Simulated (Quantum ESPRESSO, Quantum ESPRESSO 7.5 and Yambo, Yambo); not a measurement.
## Excitons of BiP (buckled honeycomb monolayer) on ever denser meshes

Aim: the absorption spectrum of BiP (buckled honeycomb monolayer) with electron-hole interaction, and what each part of the kernel does.

Method: PBE and many-body steps on it, plane waves, in Quantum ESPRESSO 7.5 and Yambo 5.3.0.

### 1. The structure

The cell holds 2 atoms: 1 P and 1 Bi. Cell: a = 3.888 Å, b = 3.888 Å, c = 14.000 Å, α = 90.0°, β = 90.0°, γ = 120.0°. Vacuum lies along c.

The structure was relaxed with PBE. The runs that relaxed it are not among those shown.

### 2. Empty states on the mesh, 6×6×1 mesh, 132 bands

This step: Quantum ESPRESSO 7.5; DFT, PBE with spin-orbit coupling, plane waves, norm-conserving pseudopotentials.

The sums over transitions need many empty states on a uniform mesh; this step solves for them.

Contents of pw.in:

```
&control
  calculation = 'nscf'
  prefix = 'x'
  outdir = 'o'
  pseudo_dir = 'pseudo'
/
&system
  ibrav = 0
  nat = 2
  ntyp = 2
  ecutwfc = 76.0
  nbnd = 132
  force_symmorphic = .true.
  noncolin = .true.
  lspinorb = .true.
/
&electrons
  conv_thr = 1e-9
  electron_maxstep = 80
  diago_full_acc = .true.
  diago_thr_init = 5e-6
/
ATOMIC_SPECIES
  P 30.974 P.upf
  Bi 208.98 Bi.upf
CELL_PARAMETERS angstrom
  3.8880174060 -0.0000000000 0.0000000000
  -1.9440087030 3.3671218440 0.0000000000
  0.0000000000 0.0000000000 14.0000000000
ATOMIC_POSITIONS crystal
  P 0.3333333333 0.6666666667 0.4472478389
  Bi 0.6666666667 0.3333333333 0.5527521611
K_POINTS automatic
  6 6 1 0 0 0
```

Run with:

```console
OMP_NUM_THREADS=1 mpirun -n 4 pw.x -nk 4 -in pw.in > pw.out
```

What it wrote:

```text
Program PWSCF v.7.5 starts

     This program is part of the open-source Quantum ESPRESSO suite
     for quantum simulation of materials; please cite
         "P. Giannozzi et al., J. Phys.:Condens. Matter 21 395502 (2009);
         "P. Giannozzi et al., J. Phys.:Condens. Matter 29 465901 (2017);
         "P. Giannozzi et al., J. Chem. Phys. 152 154105 (2020);
     in publications or presentations arising from this work. More details at

     Atomic positions and unit cell read from directory:
     o/x.save/

     Message from routine setup:
[...]
14.4306  14.4669  14.7191  14.7643  14.8436  14.8580  15.7316  15.7776
     [... 5 further rows ...]
    22.9543  23.0028  23.4862  23.4944  23.6367  23.6577  23.7020  23.7767
    24.0992  24.2490  24.6641  24.6677

          k = 0.0000-0.5774 0.0000 ( 13836 PWs)   bands (ev):

     [... further k-points ...]

     highest occupied, lowest unoccupied level (ev):    -0.6882    0.5055

     XML data file, pseudopotentials, collected wavefunctions

=------------------------------------------------------------------------------=
   JOB DONE.
=------------------------------------------------------------------------------=
```

Elapsed: 1.8 min, on 4 MPI ranks of Arm Neoverse V1, shared host; peak memory 1.6 GiB; 7.3 min of CPU time.

Numbers from this step:

```
gap                                                           : 1.194 eV
k of the valence top                                          : 0, 0, 0
k of the conduction bottom                                    : 0, 0.3333, 0
least direct gap                                              : 1.206 eV
k points computed                                             : 7
lowest point of the top converged band, above the valence top : 24.08 eV
```

On this mesh the gap is 1.194 eV.

The density comes from a self-consistent run that is not shown, made with spin-orbit coupling and fully relativistic files.

### 3. Conversion and set-up

This step: Yambo 5.3.0; conversion and set-up on PBE with spin-orbit coupling, plane waves, norm-conserving pseudopotentials.

The states are converted to the many-body program's format and the q mesh is built.

Run with:

```console
(cd o/x.save; p2y > p2y.log; mv SAVE ../..); yambo > setup.log
```

What it wrote:

```text
 Yambo, version 5.3.0

 [02] CORE Variables Setup
 =========================

  [02.01] Unit cells
  ==================

  Cell kind             :  HCP
  Atoms in the cell     :  P  Bi
  number of P  atoms    :  1
  number of Bi atoms    :  1

  List of atomic masses
  Mass of P     :  30.97400
  Mass of Bi    :  208.9800

  List of atomic coordinates    : [cc]
  P1       : -0.36736E-09   4.2420       11.832      order 1
  Bi1       :   3.67364   2.12098  14.62370  order 2

  Alat factors          :   7.34729   6.36294  26.45617 [a.u.]
[...]
BZ  Q-points                                      :   36

 K/Q-points units:
 rlu = crystal or reduced units; cc = cartesian coordinates; iku = interal k-units

 Q [1]          [rlu]:  0.000000  0.000000  0.000000
 Q [2]          [rlu]:  0.21160E-17  0.16667       0.0000
 Q [3]          [rlu]:  0.42320E-17  0.33333       0.0000
 Q [4]          [rlu]: -0.63479E-17 -0.50000       0.0000
 Q [5]          [rlu]:  0.166667  0.166667  0.000000
 Q [6]          [rlu]:  0.166667  0.333333  0.000000
 Q [7]          [rlu]:  0.333333  0.333333  0.000000

  [03.01] X indexes
  =================

   [03.01.01] Sigma indexes
   ========================

 [06] Game Over & Game summary
```

### 4. Screening and self-energy, 6×6×1 mesh, 132 bands, screening to 74.8 eV

Now the one-shot GW correction: screening in the RPA, then the self-energy of the levels asked for.

This step: G0W0 on PBE with spin-orbit coupling, plane waves, norm-conserving pseudopotentials.

Contents of gw1.in:

```
HF_and_locXC
gw0
dyson
ppa
em1d
rim_cut
rim_w
RandQpts= 3000000
RandGvec= 100 RL
CUTGeo= "slab z"
RandGvecW= 9 RL
EXXRLvcs= 76 Ry
VXCRLvcs= 304 Ry
Chimod= "HARTREE"
% BndsRnXp
 1 | 132 |
%
NGsBlkXp= 5.5 Ry
% LongDrXp
 1 | 1 | 0 |
%
% GbndRnge
 1 | 132 |
%
DysSolver= "n"
ExtendOut
PPAPntXp= 27.21138 eV
% QPkrange
 1 | 7 | 23 | 32 |
%
```

Run with:

```console
OMP_NUM_THREADS=1 mpirun -n 4 yambo -F gw1.in -J gw1 -C gw1 > gw1.log
```

What it wrote:

```text
 Yambo, version 5.3.0

 [02] CORE Variables Setup
 =========================

  [... cell, symmetries and grids as in the set-up ...]

  [02.05] Energies & Occupations
  ==============================

  [X] === General ===
  [X] Electronic Temperature                        :  0.000000  0.000000 [eV K]
  [X] Bosonic    Temperature                        :  0.000000  0.000000 [eV K]
  [X] Finite Temperature mode                       : no
  [X] El. density                                   :  0.15277E+24 [cm-3]
[...]
Sx RL components                                 :  13855

  QP @ state[ 1 ] K range                          :   1   7
  QP @ state[ 1 ] b range                          :   23   32
  GF energies kind                                 : Perdew, Burke & Ernzerhof(X)+Perdew, Burke & Ernzerhof(C)
  GF WF`s kind                                     : Perdew, Burke & Ernzerhof(X)+Perdew, Burke & Ernzerhof(C)
  Xs energies kind                                 : Perdew, Burke & Ernzerhof(X)+Perdew, Burke & Ernzerhof(C)
  Xs WF`s kind                                     : Perdew, Burke & Ernzerhof(X)+Perdew, Burke & Ernzerhof(C)

 [14] Game Over & Game summary
```

This step gave:

```yaml
g0w0_gap_on_the_mesh: 1.978 eV
starting_gap_on_the_mesh: 1.194 eV
k_of_the_valence_top: 0, 0, 0
k_of_the_conduction_bottom: 0, 0.3333, 0
least_direct_g0w0_gap_on_the_computed_points: 2.118 eV
```

The gap on the mesh goes from 1.19 eV to 1.98 eV, a correction of +0.78 eV.

The gap opens by 0.784 eV; the next steps shift the empty bands rigidly by 0.912 eV, the correction at the start's least direct gap.

### 5. Excitons

Optical absorption needs the electron-hole interaction, solved here in a basis of vertical transitions on the mesh.

This step: Bethe-Salpeter equation on PBE with a scissors shift with spin-orbit coupling, plane waves, norm-conserving pseudopotentials.

Contents of bse2.in:

```
optics
bss
bse
em1s
dipoles
rim_cut
rim_w
RandQpts= 3000000
RandGvec= 100 RL
CUTGeo= "slab z"
RandGvecW= 9 RL
Chimod= "HARTREE"
BSKmod= "SEX"
BSEmod= "resonant"
BSSmod= "d"
BSENGexx= 30 Ry
BSENGBlk= 5.5 Ry
% BSEQptR
 1 | 1 |
%
% BSEBands
 23 | 38 |
%
% BEnRange
 0 | 7 | eV
%
% BDmRange
 0.1 | 0.1 | eV
%
BEnSteps= 141
% BLongDir
 1 | 0 | 0 |
%
% BndsRnXs
 1 | 76 |
%
NGsBlkXs= 5.5 Ry
% LongDrXs
 1 | 1 | 0 |
%
% KfnQP_E
 0.912 | 1.0 | 1.0 |
%
WRbsWF
```

Run with:

```console
OMP_NUM_THREADS=1 mpirun -n 4 yambo -F bse2.in -J bse2 -C bse2 > bse2.log
```

What it wrote:

```text
 Yambo, version 5.3.0

 [02] CORE Variables Setup
 =========================

  [... cell, symmetries and grids as in the set-up ...]

  [02.05] Energies & Occupations
  ==============================

  [X] === General ===
  [X] Electronic Temperature                        :  0.000000  0.000000 [eV K]
  [X] Bosonic    Temperature                        :  0.000000  0.000000 [eV K]
  [X] Finite Temperature mode                       : no
  [X] El. density                                   :  0.15277E+24 [cm-3]
  [X] Fermi Level                                   : -0.688229 [eV]

  [X] === Gaps and Widths ===
  [X] Conduction Band Min                           :  1.193751 [eV]
  [X] Valence Band Max                              :  0.000000 [eV]
  [X] Filled Bands                                  :  28
  [X] Empty Bands                                   :   29  132
  [X] Direct Gap                                    :  1.205511 [eV]
  [X] Direct Gap localized at k                     :  1
  [X] Indirect Gap                                  :  1.193751 [eV]
  [X] Indirect Gap between kpts                     :  1  3
  [X] Last valence band width                       :  1.579599 [eV]
  [X] 1st conduction band width                     :  0.789636 [eV]

 [03] Transferred momenta grid and indexing
 ==========================================

 [BZ sampling] Q-grid is User defined and/or read from the database

 IBZ Q-points                                      :   7
 BZ  Q-points                                      :   36

 K/Q-points units:
 rlu = crystal or reduced units; cc = cartesian coordinates; iku = interal k-units

 Q [1]          [rlu]:  0.000000  0.000000  0.000000
 Q [2]          [rlu]:  0.21160E-17  0.16667       0.0000
 Q [3]          [rlu]:  0.42320E-17  0.33333       0.0000
 Q [4]          [rlu]: -0.63479E-17 -0.50000       0.0000
 Q [5]          [rlu]:  0.166667  0.166667  0.000000
 Q [6]          [rlu]:  0.166667  0.333333  0.000000
 Q [7]          [rlu]:  0.333333  0.333333  0.000000

  [03.01] X + BSE indexes
  =======================

   [03.01.01] Sigma indexes
   ========================

 [04] Coloumb potential Random Integration (RIM)
 ===============================================

 Performing RIM of v_slab

  [04.01] RIM initialization
  ==========================

  * Diagonal components only detected *

  8 x (sBL volume)        :  0.044567 [a.u.]
  sBZ random points       :  3000000
  Points outside the sBZ  :  24001124
  RL volume               :  0.200552 [a.u.]
  Integrated volume       :  0.200543 [a.u.]

  [04.02] RIM integrals
  =====================

  Gamma point sphere radius             :  0.038643 [a.u.]
  Points outside the sphere             :  2398760
  [Int_sBZ(q=0) 1/q^2]*(Vol_sBZ)^(-1/3) =:  7.434534
                                 should be <:  7.795600

  Summary of Coulomb integrals for non-metallic bands |Q|[au] RIM/Bare

  Q [1] 0.100000E-4 0.953683 * Q [2] 0.164578 0.973719
  Q [5] 0.285057 1.016874 * Q [3] 0.329155 1.018763
  Q [6] 0.435432 1.016061 * Q [4] 0.493733 1.013914
  Q [7] 0.570114 1.010884
  Non-periodic chartesian directions : none
  Optical renormalization            :  26.45617 [au]
  Polarizability dimension           : length

 [05] Coloumb potential CutOffslab
 =================================

 Cut directionsZ
 Slab Cutoff:Z
 Symmetry test passed : yes

 [06] External/Internal QP corrections
 =====================================

 [QP_apply] Action to be applied: USER defined scissor

  [06.01]  QP corrections report
  ==============================

  [K+QP] === General ===
  [K+QP] Electronic Temperature                     :  0.000000  0.000000 [eV K]
  [K+QP] Bosonic    Temperature                     :  0.000000  0.000000 [eV K]
  [K+QP] Finite Temperature mode                    : no
  [K+QP] El. density                                :  0.15277E+24 [cm-3]
  [K+QP] Fermi Level                                :  0.000000 [eV]

  [K+QP] === Gaps and Widths ===
[...]
[WARNING] [r,Vnl^pseudo] included in position and velocity dipoles.

  [WARNING] In case H contains other non local terms, these are neglected

 [08] Static Dielectric Matrix
 =============================

 [WR./bse2//ndb.em1s]------------------------------------------------------------
  Brillouin Zone Q/K grids (IBZ/BZ)                :    7   36    7   36
  RL vectors                                       :  16421 [WF]
  Coulomb cutoff potential                         : slab z
  Electronic Temperature                           :  0.000000 [K]
  Bosonic    Temperature                           :  0.000000 [K]
  Static diel. fun.  energies                      : Perdew, Burke & Ernzerhof(X)+Perdew, Burke & Ernzerhof(C)
  wavefunctions                                    : Perdew, Burke & Ernzerhof(X)+Perdew, Burke & Ernzerhof(C)
  Global Gauge                                     : length
  X matrix size                                    :  315
  X band range                                     :    1   76
  X e/h energy range                               : -1.000000 -1.000000 [eV]
  X Time ordering                                  : T
  X Hxc Kernel                                     : HARTREE
  X Drude frequency                                :  0.000000  0.000000
  X poles                                          :  100.0000 [o/o]
  RL vectors in the sum                            :  16421
  [r,Vnl] included                                 : yes
  Field direction                                  :  0.707107E-5  0.707107E-5   0.00000
  BZ energy Double Grid                            : no
  BZ energy DbGd points                            : 0
  BZ Q point size factor                           : -1.000000
  X Optical Averaged directions                    : none

 [09] Bethe Salpeter Equation driver
 ===================================

 [WARNING] Coulomb cutoff at q=0. Default/Suggested Lkind= bar

  [09.01] Bethe Salpeter Equation @q1
  ===================================

   [09.01.01] Transition pre-analysis @q1
   ======================================

   [09.01.02] Transition Groups build-up @q1
   =========================================

   [BSK] Transition groups (total):  14
   [BSK] Size (resonant):  2160
   [BSK]         (total):  2160
   [BSK] N. of matrices :  1

   [09.01.03] Loading Dipoles @q1
   ==============================

   [09.01.04] Independent Particles properties @q1
   ===============================================

   Optical renormalization       :  26.45617 [a.u.]
   Polarizability dimension      : length

   ==========================================================

   [BSE] Exchange components :   3431
   [BSE] Correlation components :   315   761

    [09.01.05.01] RIM-W interpolation
    =================================

    [WARNING] RIM-W works only for 2D semiconductors with slab cutoff
    Found compatible q grid: 2D
    q_min[ 1 ]:  0.16667      0.23722E-11   0.0000     [rlu]
     0.166667  0.083333  0.000000 [iku]
    q_min[ 2 ]:  0.21160E-17  0.16667       0.0000     [rlu]
     0.21160E-17  0.16667       0.0000     [iku]
    G-vectors :   9
    G-vectors loaded:   61
    Number of interpolated frequencies:  1

    Evaluating coefficients q = 0

    [09.01.05.02] RIM-W integrals
    =============================

    8 x (sBL volume)        :  0.044567 [a.u.]
    sBZ random points       :  3000000
    Points outside the sBZ  :  24001124
    RL volume               :  0.200552 [a.u.]
    Integrated volume       :  0.200543 [a.u.]

    [09.01.05.03] RIM integrals
    ===========================

    Comparison between head Wc = W - v averages: < Wc > [au] RIM-W/RIM

     < -Wc [Q = 1] > 0.361750E-1 0.542593E-4 * < -Wc [Q = 2] > 0.005516 0.005347
     < -Wc [Q = 3] > 0.001038 0.001017 * < -Wc [Q = 4] > 0.344436E-3 0.340411E-3
     < -Wc [Q = 5] > 0.001518 0.001484 * < -Wc [Q = 6] > 0.497111E-3 0.491863E-3
     < -Wc [Q = 7] > 0.228235E-3 0.226740E-3

    Comparison between head Wc = W - v averages: < Wc > [au] RIM-W/RIM

     < -Wc [G = 1,G`=0] > 0.361750E-1 0.542593E-4 * < -Wc [G = 2,G`=0] >-0.001785 0.000000
     < -Wc [G = 3,G`=0] >-0.001785 0.000000 * < -Wc [G = 4,G`=0] > 0.454040E-4  0.00000
     < -Wc [G = 5,G`=0] > 0.454207E-4  0.00000 * < -Wc [G = 6,G`=0] > 0.567128E-4  0.00000
     < -Wc [G = 7,G`=0] > 0.566924E-4  0.00000 * < -Wc [G = 8,G`=0] >-0.133141E-4  0.00000
     < -Wc [G = 9,G`=0] >-0.133126E-4  0.00000

    [09.01.05.04] Screened interaction header I/O
    =============================================

    [09.01.05.05] Main kernel loop
    ==============================

    [09.01.05.06] Wave-Function Phases
    ==================================

    [BSE] WF phases found       :  67.70833 [o/o]

   [09.01.06] BSE solver(s) @q1
   ============================

   [09.01.07] Diago Solver @q1
   ===========================

 [12] Game Over & Game summary
```

Numbers from this step:

- transitions in the window: 2160
- direct gap of the transition levels: 2.118 eV
- lowest state: 1.251 eV
- first strong exciton (over a fiftieth of the strongest listed): 1.251 eV
- binding of the lowest state below the direct gap: 0.8667 eV

The lowest state lies at 1.251 eV, 0.867 eV under the direct gap.

Lines within 3 meV are set at the lowest of them, and the highest group, which the list may cut short, is left out. Lines of the exciton spectrum (strongest = 100):

| position (eV) | lines merged | strength, relative |
| --- | --- | --- |
| 1.251 | 2 | 17 |
| 1.256 | 2 | 100 |
| 1.445 | 1 | 0.0 |
| 1.462 | 2 | 78 |
| 1.483 | 1 | 0.9 |
| 1.781 | 1 | 0.0 |
| 1.823 | 2 | 19 |
| 1.863 | 2 | 26 |
| 1.889 | 1 | 0.1 |
| 1.919 | 1 | 0.5 |
| 1.949 | 2 | 6.9 |
| 1.994 | 2 | 61 |
| 2.014 | 2 | 1.6 |
| 2.038 | 2 | 10 |

The Im polarisability of the sheet has structure finer than the step of the table below, so its rows give means over 0.25 eV, whole bins alone (the curve runs from 0 to 7 eV). Peaks (eV: height): BSE 1.250: 24.0, 2.000: 19.7, 2.650: 27.8, 3.000: 26.4; no electron-hole interaction 2.100: 20.6, 2.950: 23.4, 3.850: 32.5.

Sheet polarisability (bohr); field along x; broadening 0.1 eV; transition window only. Limits: finite bands, cutoff and mesh; exciton not shown settled in the k mesh. Im polarisability of the sheet against photon energy; means over each step:

| photon energy (eV) | BSE | no electron-hole interaction |
| --- | --- | --- |
| 0.25 | 0.539 | 0.192 |
| 0.50 | 0.822 | 0.236 |
| 0.75 | 1.52 | 0.299 |
| 1.00 | 4.66 | 0.398 |
| 1.25 | 18.6 | 0.572 |
| 1.50 | 15.1 | 0.943 |
| 1.75 | 10.9 | 2.16 |
| 2.00 | 17.0 | 10.9 |
| 2.25 | 16.2 | 13.9 |
| 2.50 | 19.0 | 6.14 |
| 2.75 | 22.2 | 10.9 |
| 3.00 | 22.5 | 19.4 |
| 3.25 | 9.71 | 12.8 |
| 3.50 | 8.71 | 17.8 |
| 3.75 | 8.08 | 24.5 |
| 4.00 | 6.69 | 20.9 |
| 4.25 | 7.85 | 9.67 |
| 4.50 | 7.63 | 10.1 |
| 4.75 | 5.88 | 7.23 |
| 5.00 | 5.20 | 8.13 |
| 5.25 | 3.64 | 9.94 |
| 5.50 | 3.39 | 8.46 |
| 5.75 | 2.69 | 6.36 |
| 6.00 | 2.24 | 5.93 |
| 6.25 | 1.92 | 4.46 |
| 6.50 | 1.64 | 3.50 |
| 6.75 | 1.09 | 3.20 |

(Continued in part 2 of 4.)

[Paths, hosts, dates, memory and timing lines, banners, echoed tables and standing remarks are left out of the program output.]

[Logs are printed without paths, hosts, clocks, repeated set-up lines and the standing remarks that a program may print on its own settings, such as how far it seeks lower states.]

[Runs of the session that timed out or met a known fault of the program may be left out.]

[Hosts, paths, dates, database ids (printed as entryN), source tags and the programs' standing remarks are cut or masked in the printed files.]
